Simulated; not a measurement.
**Hybrid functionals on random alloy of the zinc-blende GaP-GaAs line, x = 0.625 (64 atoms)**

Aim: see how levels and forces of random alloy of the zinc-blende GaP-GaAs line, x = 0.625 (64 atoms) change from semilocal to hybrid functionals, and at what cost.

Method: Kohn-Sham DFT, PBE, PAW (set soft_2), plane waves.

This is a report of a sequence of runs, with most program output left out.

**1. Set-up**

The cell holds 64 atoms: 32 Ga, 12 P and 20 As. Cell: a = 11.320 Å, b = 11.320 Å, c = 11.320 Å, α = 90.0°, β = 90.0°, γ = 90.0°. It derives from GaP (zinc-blende GaP-GaAs) and GaAs, repeated 2×2×2. Zinc-blende GaP-GaAs: 64 atoms, 20 of 32 P sites given to As at random, cell and internal coordinates interpolated linearly between the end members (Vegard's rule); not relaxed, displaced by a Gaussian of 0.02 Å. Lattice constants are starting values near those of PBE.

Before any run, some limits are plain. The host structure and its lattice constant were typed by rule, without a check against the phase diagram. Only the Γ point is sampled, in a cell whose shortest periodic width is 11 Å.

**2. Plane-wave single point**

The first run fixes the reference, at a cutoff of 420 eV.

input.yaml reads:

```yaml
crystal:
  lattice:
    - [11.32, 0.0, 0.0]
    - [0.0, 11.32, 0.0]
    - [0.0, 0.0, 11.32]
  atoms:
    - { symbol: Ga, position: [0.00287, 0.99892, 0.99907] }
    - { symbol: P, position: [0.1231, 0.12653, 0.12093] }
    - { symbol: Ga, position: [0.00308, 0.24866, 0.25056] }
    - { symbol: As, position: [0.12456, 0.37758, 0.37136] }
    - { symbol: Ga, position: [0.24943, 0.99932, 0.252] }
    - { symbol: As, position: [0.37306, 0.1247, 0.37345] }
    - { symbol: Ga, position: [0.25007, 0.25103, 0.99806] }
    - { symbol: As, position: [0.37702, 0.37659, 0.12589] }
[... 52 atom lines left out ...]
    - { symbol: Ga, position: [0.74775, 0.50055, 0.75089] }
    - { symbol: P, position: [0.87728, 0.6248, 0.87391] }
    - { symbol: Ga, position: [0.75099, 0.75043, 0.5005] }
    - { symbol: As, position: [0.87487, 0.87705, 0.62565] }
kpoints:
  mp_grid: { grid: [1, 1, 1] }
hamiltonian:
  xc: pbe
scf:
  occupations: { method: fixed }
output:
  forces: true
  stress: true
  populations: true
  dos:
    method: { smearing: { sigma: 0.08 } }
    de: 0.1
    projected: { site_lists: { As: [As], Ga: [Ga], P: [P] } }
  eigenvalues: true
  write_density: true
  write_potential: true
  volumetric_format: npy
```

Command:

```
dft run input.yaml --threads 4 --pin off --max-ram 8192MiB --backend cpu --events-out ev --progress --plain --runs-dir out
```

The job ended after 37 s (4 threads of Arm Neoverse V1, shared host; peak memory 2.2 GiB; 2.3 min of CPU time).

Numbers from this run:

```
free energy                                      : -227264.8429 eV
free energy per atom                             : -3551.0132 eV/atom
SCF cycles                                       : 9
pressure                                         : 0.1425 GPa
r.m.s. force component                           : 0.335 eV/Å
longest force                                    : 1.17 eV/Å
Fermi energy                                     : 7.319 eV
gap (highest filled to lowest empty level) : 0.6064 eV
spilling of the projection                       : 0.001727
```

The r.m.s. force component of 0.34 eV/Å and the pressure of 0.14 GPa set the scale for the differences below.

**3. Functional HSE06**

HSE06 mixes in a quarter of exact exchange at short range, which counters self-interaction, at a higher cost.

This step: Kohn-Sham DFT, HSE06, PAW (set soft_2), plane waves.

input.yaml: that of step 2 with these lines changed.

```diff
@@ -10,3 +10,3 @@
 hamiltonian:
-  xc: pbe
+  xc: hse06
 scf:
@@ -22,4 +22 @@
   eigenvalues: true
-  write_density: true
-  write_potential: true
-  volumetric_format: npy
```

Wall time 9.7 min (4 threads); peak memory 4.9 GiB; 37 min of CPU time.

The program notes that the exchange threshold is loose for the stress and the SCF threshold is loose for the stress.

Forces differ from the reference by 12 meV/Å r.m.s., 3.7 % of their size; the pressure by -2.0 GPa and the gap by +0.95 eV. It took 9.7 min and 24 cycles; the reference's time can't be set against it, since the two runs asked for unlike analyses.

The run gave:

```yaml
free_energy: -227312.9102 eV
free_energy_per_atom: -3551.7642 eV/atom
scf_cycles: 24
pressure: -1.892 GPa
r_m_s_force_component: 0.3419 eV/Å
longest_force: 1.193 eV/Å
fermi_energy: 6.879 eV
spacing_of_highest_filled_and_lowest_empty_level: 1.558 eV
spilling_of_the_projection: 0.001784
```

Length of the force by element:

```tsv
element	coordination	atoms	mean length of the force (eV/Å)	spread	least	most
As	all	20	0.446	0.223	0.138	1.00
Ga	all	32	0.647	0.279	0.0961	1.19
P	all	12	0.347	0.106	0.195	0.527
```

Löwdin charges by element (they lack the spilled electrons, 0.022 e an atom on average):

```tsv
element	coordination	atoms	mean charge (e)	spread	least	most
As	all	20	-0.0752	0.0037	-0.0832	-0.0686
Ga	all	32	0.125	0.004	0.118	0.136
P	all	12	-0.0936	0.0044	-0.101	-0.0849
```

Density of states as counts of states in windows of 1 eV (from the Fermi level), total and the larger projections:

```tsv
from (eV)	to (eV)	total	As p	Ga p	P p	Ga s	As s	P s
-14	-13	2.0	0.0	0.0	0.0	0.8	0.9	0.2
-13	-12	15.2	0.4	3.2	0.2	3.1	7.1	1.1
-12	-11	30.0	0.6	6.6	0.3	4.4	11.7	5.9
-11	-10	16.7	0.0	4.7	0.0	0.2	4.8	6.7
-10	-8	0.0	0.0	0.0	0.0	0.0	0.0	0.0
-8	-7	10.9	3.6	0.5	1.4	5.2	0.0	0.0
-7	-6	15.5	4.3	1.2	2.6	7.1	0.1	0.1
-6	-5	23.6	6.4	2.4	3.9	8.1	1.6	1.1
-5	-4	11.5	3.4	0.4	2.0	3.4	1.3	0.8
-4	-3	48.5	17.9	17.4	11.0	1.3	0.2	0.2
-3	-2	12.0	4.6	4.1	3.2	0.0	0.0	0.0
-2	-1	63.5	27.8	17.0	18.0	0.0	0.0	0.0
-1	0	3.2	1.7	0.4	0.9	0.0	0.0	0.0
0	1	3.3	1.8	0.4	1.0	0.0	0.0	0.0
1	2	9.2	0.4	1.7	0.3	3.8	1.6	1.0
2	3	24.8	3.1	9.5	1.9	5.4	1.3	0.9
3	4	24.1	3.4	8.4	2.3	5.4	1.5	1.0
4	5	18.0	2.1	7.8	1.4	1.7	1.3	0.9
```

The curve was stored every 0.10 eV, coarse against its broadening of 0.08 eV, so these counts are rough.

With fixed occupations the program's Fermi level is the highest filled level; weight inside the gap is the broadening of levels at its edges.

Between -26 and -14 eV lie 320 more states.

The stored curve holds about 576 of the 776 electrons; the rest, give or take the few that broadening carries across the Fermi level, lie in deeper levels below its range.

The levels nearest the highest filled one (over half full), pooled over k-points and spins:

```tsv
level less the highest filled one (eV)	occupation
-1.14	2
-1.13	2
-1.11	2
-0.0494	2
-0.0438	2
0	2
1.56	0
1.87	0
1.88	0
1.89	0
1.91	0
2.17	0
```

**4. Functional r2SCAN (500 eV)**

The meta-GGA r2SCAN uses the kinetic energy density as well as the density and its gradient. Besides, the cutoff goes from 420 to 500 eV.

This step: Kohn-Sham DFT, r2SCAN, PAW (set soft_2), plane waves.

input.yaml: that of step 3 with these lines changed.

```diff
@@ -10,3 +10,3 @@
 hamiltonian:
-  xc: hse06
+  xc: r2scan
 scf:
```

The job ended after 78 s (4 threads; peak memory 4.6 GiB).

Forces differ from the reference by 12 meV/Å r.m.s., 3.7 % of their size; the pressure by -2.6 GPa and the gap by +0.49 eV. It took 78 s and 9 cycles; the reference's time can't be set against it, since the two runs asked for unlike analyses.

**5. Functional LDA**

LDA has no gradient correction and tends to overbind.

This step: Kohn-Sham DFT, LDA, PAW (set soft_2), plane waves.

input.yaml: that of step 4 with these lines changed.

```diff
@@ -10,3 +10,3 @@
 hamiltonian:
-  xc: r2scan
+  xc: lda
 scf:
```

Elapsed: 30 s, on 4 threads; peak memory 2 GiB.

Forces differ from the reference by 32 meV/Å r.m.s., 9.4 % of their size; the pressure by -4.8 GPa and the gap by -0.23 eV.

**6. Functional PBE0**

PBE0 mixes in a quarter of exact exchange at all ranges.

This step: Kohn-Sham DFT, PBE0, PAW (set soft_2), plane waves.

input.yaml: that of step 5 with these lines changed.

```diff
@@ -10,3 +10,3 @@
 hamiltonian:
-  xc: lda
+  xc: pbe0
 scf:
```

It took 9.9 min on 4 threads; peak memory 4.9 GiB; 38 min of CPU time.

Forces differ from the reference by 13 meV/Å r.m.s., 3.9 % of their size; the pressure by -2.3 GPa and the gap by +1.6 eV. It took 9.9 min and 25 cycles; the reference's time can't be set against it, since the two runs asked for unlike analyses.

**7. Functional PBEsol**

PBEsol restores the gradient expansion of exchange for slowly varying densities and usually gives shorter bonds in solids than PBE.

This step: Kohn-Sham DFT, PBEsol, PAW (set soft_2), plane waves.

input.yaml: that of step 6 with these lines changed.

```diff
@@ -10,3 +10,3 @@
 hamiltonian:
-  xc: pbe0
+  xc: pbesol
 scf:
```

Run time: 31 s. Hardware: 4 threads; peak memory 2.2 GiB.

Forces differ from the reference by 17 meV/Å r.m.s., 5.1 % of their size; the pressure by -2.9 GPa and the gap by -0.077 eV.

**8. A changed input**

A doubtful change is made on purpose, to see how the program answers.

This step: Kohn-Sham DFT, PBE, PAW (set soft_2), localised support functions (low), truncated density matrix.

input.yaml, the sections that differ from step 7:

```yaml
hamiltonian:
  xc: pbe
scf:
  occupations: { method: fixed }
  eigensolver:
    kind:
      support_functions: { accuracy: low, density_matrix: { truncated: {} } }
  max_iter: 50
output:
  forces: true
  eigenvalues: true
  populations: true
# crystal, kpoints: as in step 7
```

Wall time 0.03 s (4 threads); peak memory 0.04 GiB.

The run ended with an error.

The program's message: “Error: 2 input errors — fix all and re-run”

The fault in the input: levels asked of a truncated density matrix (support_functions.accuracy = "low" and support_functions.density_matrix.truncated = {}). The fix is to ask for no levels or populations, or keep the full density matrix.

**9. Cost against change**

Each row is set against the plane-wave reference (Kohn-Sham DFT, PBE, PAW (set soft_2), plane waves; r.m.s. force component 0.335 eV/Å). Times are for 4 threads of Arm Neoverse V1, shared host. The reference's time includes grids, which some other runs skip.

```tsv
run	Δ force, r.m.s. (meV/Å)	share of r.m.s. force (%)	Δ pressure (GPa)	Δ gap (eV)	cycles	time	host memory (GiB)
reference	-	-	-	-	9	37 s	2.2
functional HSE06	12.2	3.65	-2.03	0.951	24	9.7 min	4.9
functional r2SCAN (500 eV)	12.4	3.71	-2.61	0.492	9	78 s	4.6
functional LDA	31.7	9.45	-4.85	-0.233	8	30 s	2.0
functional PBE0	13.2	3.95	-2.27	1.61	25	9.9 min	4.9
functional PBEsol	17.0	5.08	-2.86	-0.077	8	31 s	2.2
```

**10. What the reference run shows**

With the settings judged, the reference run is read for its physics.

Length of the force by element:

```tsv
element	coordination	atoms	mean length of the force (eV/Å)	spread	least	most
As	all	20	0.425	0.213	0.123	0.971
Ga	all	32	0.643	0.275	0.0981	1.17
P	all	12	0.323	0.0987	0.181	0.492
```

Löwdin charges by element (they lack the spilled electrons, 0.021 e an atom on average):

```tsv
element	coordination	atoms	mean charge (e)	spread	least	most
As	all	20	-0.0353	0.0034	-0.0424	-0.0288
Ga	all	32	0.0835	0.0031	0.0778	0.0907
P	all	12	-0.0522	0.0044	-0.0599	-0.0436
```

States in the cell by windows of 1 eV, zero at the Fermi level; the larger projections on atomic orbitals stand beside the total:

```tsv
from (eV)	to (eV)	total	Ga p	As p	P p	Ga s	P s	As s
-14	-13	0.0	0.0	0.0	0.0	0.0	0.0	0.0
-13	-12	2.0	0.0	0.0	0.0	0.8	0.2	0.9
-12	-11	13.1	2.6	0.3	0.2	2.7	0.9	6.0
-11	-10	33.0	7.1	0.6	0.3	4.7	5.6	13.5
-10	-9	15.9	4.3	0.1	0.0	0.3	6.9	3.8
-9	-7	0.0	0.0	0.0	0.0	0.0	0.0	0.0
-7	-6	26.0	1.6	7.5	3.8	12.7	0.1	0.1
-6	-5	24.0	2.3	6.2	3.7	8.8	1.2	1.7
-5	-4	1.2	0.0	0.3	0.2	0.4	0.1	0.2
-4	-3	58.7	18.0	20.5	12.4	4.7	1.0	1.4
-3	-2	12.1	4.1	4.7	3.3	0.0	0.0	0.0
-2	-1	59.5	16.2	25.4	17.2	0.0	0.0	0.0
-1	0	7.0	1.4	3.8	1.7	0.0	0.0	0.0
0	1	5.8	0.5	1.9	1.2	1.2	0.3	0.6
1	2	21.4	6.4	2.4	1.5	5.4	1.4	2.1
2	3	34.4	12.4	5.2	3.5	8.1	1.2	1.8
3	4	18.0	8.3	2.2	1.4	1.5	0.9	1.3
4	5	40.0	15.1	8.1	5.8	4.4	0.0	0.0
```

The curve was stored every 0.10 eV, coarse against its broadening of 0.08 eV, so these counts are rough.

With fixed occupations the program's Fermi level is the highest filled level.

Between -26 and -14 eV lie 320 more states.

The stored curve holds about 576 of the 776 electrons; the rest, give or take the few that broadening carries across the Fermi level, lie in deeper levels below its range.

The levels nearest the highest filled one (over half full), pooled over k-points and spins:

```tsv
level less the highest filled one (eV)	occupation
-1.06	2
-1.05	2
-1.03	2
-0.0449	2
-0.0397	2
0	2
0.606	0
1.05	0
1.07	0
1.07	0
1.09	0
1.53	0
```

Valence density in the ac plane at fractional y = 0.122, with atoms of P and As within 0.2 Å of it. It is the smooth field of the valence electrons, not physical close to the nuclei.

Ten steps, logarithmic in the rise over the least value, from '_' (0 e/Å³) to '@' (24 e/Å³), each cell a mean:
```
__________________......::......__________________..............
__________________..--++++==::..________________....::::::::::..
________________..::++%%@@##--..________________..::::....::::..
________________..::==%%%%**--..________________..::::::..::::..
________________....::--==--::..________________....::::::::....
__________________............____________________............__
__....::::......__________________....::::::....________________
....--++**==::..________________....--++**==::..________________
..::++@@@@##--..________________..::==%%@@%%==..________________
..::==%%%%**--..________________..::==##%%##--..________________
....::----::....__________________..::------::..________________
__..........________________________..........__________________
__________________..............__________________..............
________________....--++++==::..________________....--++++==::..
________________..::++@@@@##--..________________..::++%%@@##--..
________________..::++%%%%**--..________________..::==%%%%**--..
________________....::----::....________________....::----::::..
__________________............____________________............__
__............____________________..............________________
....::::::::::..__________________..::::::::::..________________
..::::....::::..________________..::::....::::..________________
..::::::..::::..________________....::::::::::..________________
....::::::::....__________________..::::::::....________________
__............______________________..........__________________
```
Columns run along a (11.3 Å), rows up along c (11.3 Å). Atoms in or near the plane, at fractional coordinates: P at (0.12, 0.12), As at (0.37, 0.37), As at (0.12, 0.63), As at (0.38, 0.87), P at (0.63, 0.13), As at (0.88, 0.37), As at (0.63, 0.63), P at (0.87, 0.87).

Electrostatic potential energy in the ac plane at fractional y = 0.122, with atoms of P and As within 0.2 Å of it. With pseudopotentials it is smooth inside the atoms' cores, unlike the true potential.

Values in eV, 13 rows by 16 columns, each cell a mean:
```
  9  10  11  10   8   0  -1   5   9  10  11  10   8  -2  -5   7
 10  11  11  10   4   1   7  -2  10  11  11  10   4 -27 -31  -2
 10  10  10   9   7  -1  -2   5   9  10  10   9   8  -5  -8   6
  8   3   2   7   9  10  10  10   8   3   1   6   9  10  10  10
  3   1   4  -1  10  11  11  10   5  -1   6  -2  10  11  11  10
  6  -3  -2   3  10  11  11  10   7  -3  -2   2  10  10  11  10
  9   9   9   9   9   7   7   8   9   9   9   9   9   7   6   8
 10  11  11  10   5  -2   0   1  10  11  11  10   5  -2   0   1
 10  11  11  10   4  -2   1   1  10  11  11  10   5  -2   1   0
  9  10  10   9   8   6   6   9   9   9   9   9   8   6   6   8
  7 -10 -13   5  10  10  11  10   8 -12 -17   3  10  10  11  10
  4 -27 -30  -1  10  11  11  10   6 -24 -30  -2  10  11  11  11
  8   2   0   8  10  10  10   9   9   4   2   8   9  10  10  10
```
Columns run along a (11.3 Å; values clipped at the 3rd and 97th percentile), rows up along c (11.3 Å). Atoms in or near the plane, at fractional coordinates: P at (0.12, 0.12), As at (0.37, 0.37), As at (0.12, 0.63), As at (0.38, 0.87), P at (0.63, 0.13), As at (0.88, 0.37), As at (0.63, 0.63), P at (0.87, 0.87).

Mean Löwdin charges: As -0.04, Ga +0.08, P -0.05 e. Charges this small depend on the projection, at times even in sign.

**11. Distances and neighbours**

These statistics describe the geometry on which the runs were made.

Density 4.69 g/cm³, 22.67 Å³ an atom.

Pair distribution functions g(r), in bins of 0.2 Å:

```tsv
r (Å)	total	Ga-Ga	Ga-As	Ga-P	As-As	As-P	P-P
2.30	0.10	0.00	0.32	0.00	0.00	0.00	0.00
2.50	5.92	0.00	11.67	12.02	0.00	0.00	0.00
2.70	0.00	0.00	0.00	0.00	0.00	0.00	0.00
2.90	0.00	0.00	0.00	0.00	0.00	0.00	0.00
3.10	0.00	0.00	0.00	0.00	0.00	0.00	0.00
3.30	0.00	0.00	0.00	0.00	0.00	0.00	0.00
3.50	0.00	0.00	0.00	0.00	0.00	0.00	0.00
3.70	0.00	0.00	0.00	0.00	0.00	0.00	0.00
3.90	3.16	6.40	0.00	0.00	5.10	7.00	6.60
4.10	3.60	7.10	0.00	0.00	8.50	6.25	7.40
4.30	0.00	0.00	0.00	0.00	0.00	0.00	0.00
4.50	0.00	0.00	0.00	0.00	0.00	0.00	0.00
4.70	4.92	0.00	9.83	9.80	0.00	0.00	0.00
4.90	0.00	0.00	0.00	0.00	0.00	0.00	0.00
5.10	0.00	0.00	0.00	0.00	0.00	0.00	0.00
5.30	0.00	0.00	0.00	0.00	0.00	0.00	0.00
5.50	0.02	0.04	0.00	0.00	0.09	0.00	0.00
5.70	1.67	3.34	0.00	0.00	3.15	3.60	3.00
5.90	0.00	0.00	0.00	0.00	0.00	0.00	0.00
6.10	2.56	0.00	5.06	5.20	0.00	0.00	0.00
6.30	0.28	0.00	0.63	0.47	0.00	0.00	0.00
6.50	0.00	0.00	0.00	0.00	0.00	0.00	0.00
6.70	0.00	0.00	0.00	0.00	0.00	0.00	0.00
6.90	4.46	8.94	0.00	0.00	8.72	9.32	8.18
7.10	0.04	0.07	0.00	0.00	0.06	0.10	0.16
7.30	2.59	0.00	5.12	5.26	0.00	0.00	0.00
7.50	0.08	0.00	0.21	0.08	0.00	0.00	0.00
7.70	0.00	0.00	0.00	0.00	0.00	0.00	0.00
```

Bonds by pair of elements; cutoffs follow the first minimum of g(r), held within bounds set by covalent radii, and pairs that aren't listed don't count as bonded:

```tsv
pair A-B	cutoff (Å)	bonds	mean length (Å)	spread (Å)	shortest (Å)	B about A	A about B
Ga-As	2.88	80	2.45	0.028	2.36	2.5	4
Ga-P	2.88	48	2.45	0.024	2.40	1.5	4
```

How many atoms have how many bonded neighbours:

```tsv
element	mean	4
As	4	20
Ga	4	32
P	4	12
```

Rings of the network by King's shortest-path rule, up to 12 atoms, one path for each pair of neighbours; H, halogens, alkali and alkaline-earth atoms are left out, and the last column divides by all other atoms, bonded or not:

```tsv
ring size (atoms)	rings	per network atom
6	126	1.97
```

For some of the pairs, g(r) has its first main peak near 4.00 Å (Ga-Ga), 2.45 Å (Ga-As), 2.45 Å (Ga-P), 4.01 Å (As-As), 4.00 Å (As-P) and 4.00 Å (P-P). Counting bonds as in the table, all As atoms have 4, all Ga atoms have 4 and all P atoms have 4 bonded neighbours. All rings counted have 6 atoms.

Local excerpt of 10 atoms (numbers count through the whole input) about As4, picked at random; x, y, z are measured from there.

```tsv
atom	x	y	z	distance (Å)	bonds	Löwdin charge (e)	Fx	Fy	Fz (eV/Å)
As4	0.00	0.00	0.00	0.00	4	-0.03	0.02	-0.10	0.46
Ga21	1.40	1.41	-1.36	2.41	4	0.08	-0.12	0.28	-0.59
Ga3	-1.38	-1.46	-1.37	2.43	4	0.08	-0.06	-0.12	-0.70
Ga15	1.41	-1.41	1.46	2.47	4	0.08	-0.02	-0.17	-0.03
Ga25	-1.41	1.40	1.46	2.47	4	0.08	-0.56	0.16	-0.54
P18	0.00	2.78	-2.80	3.94	4	-0.05	0.04	0.40	0.10
As8	2.86	-0.01	-2.78	3.99	4	-0.04	-0.36	-0.04	-0.15
P54	-2.85	2.79	0.02	3.99	4	-0.05	0.20	0.16	0.23
As40	-2.86	-0.01	-2.78	3.99	4	-0.04	0.43	-0.36	-0.08
As22	2.83	2.81	0.04	3.99	4	-0.03	0.11	-0.36	0.29
```

The column of bonds counts only the pairs Ga-As within 2.88 Å, Ga-P within 2.88 Å; other neighbours, such as metal atoms beside each other in a compound, aren't counted, and periodic images can show an atom twice.

**12. Outcome**

```json
{
  "free energy per atom": "-3551.0132 eV/atom",
  "density": "4.695 g/cm³",
  "pressure": "0.1425 GPa",
  "r.m.s. force component": "0.335 eV/Å",
  "gap (highest filled to lowest empty level)": "0.6064 eV",
  "wall time of the 6 DFT runs": "23 min"
}
```

What this shows: In order of size, the gap is 0.373 eV (LDA), 0.529 eV (PBEsol), 0.606 eV (PBE), 1.10 eV (r2SCAN), 1.56 eV (HSE06) and 2.22 eV (PBE0). Among the changes of functional, dispersion, potentials or spin set against this reference, functional LDA moves the forces most, by 32 meV/Å r.m.s. (9.4 %). The gap changes by +0.95 eV with HSE06.

The highest filled and lowest empty levels differ by 0.606 eV at Γ alone; the mesh holds the band edges only if they fold onto it, so the gap at this level can be narrower or closed, while semilocal functionals tend to narrow gaps against experiment. Counting bonds as in the table, all As atoms have 4, all Ga atoms have 4 and all P atoms have 4 bonded neighbours.

What to keep in mind: The geometry was built by rule, was displaced at random and isn't relaxed at this level: its force components are 0.34 eV/Å r.m.s.

[Logs are printed without paths, hosts, clocks, repeated set-up lines and the standing remarks that a program may print on its own settings, such as how far it seeks lower states.]

[Hosts, paths, dates, database ids (printed as entryN), source tags and the programs' standing remarks are cut or masked in the printed files.]
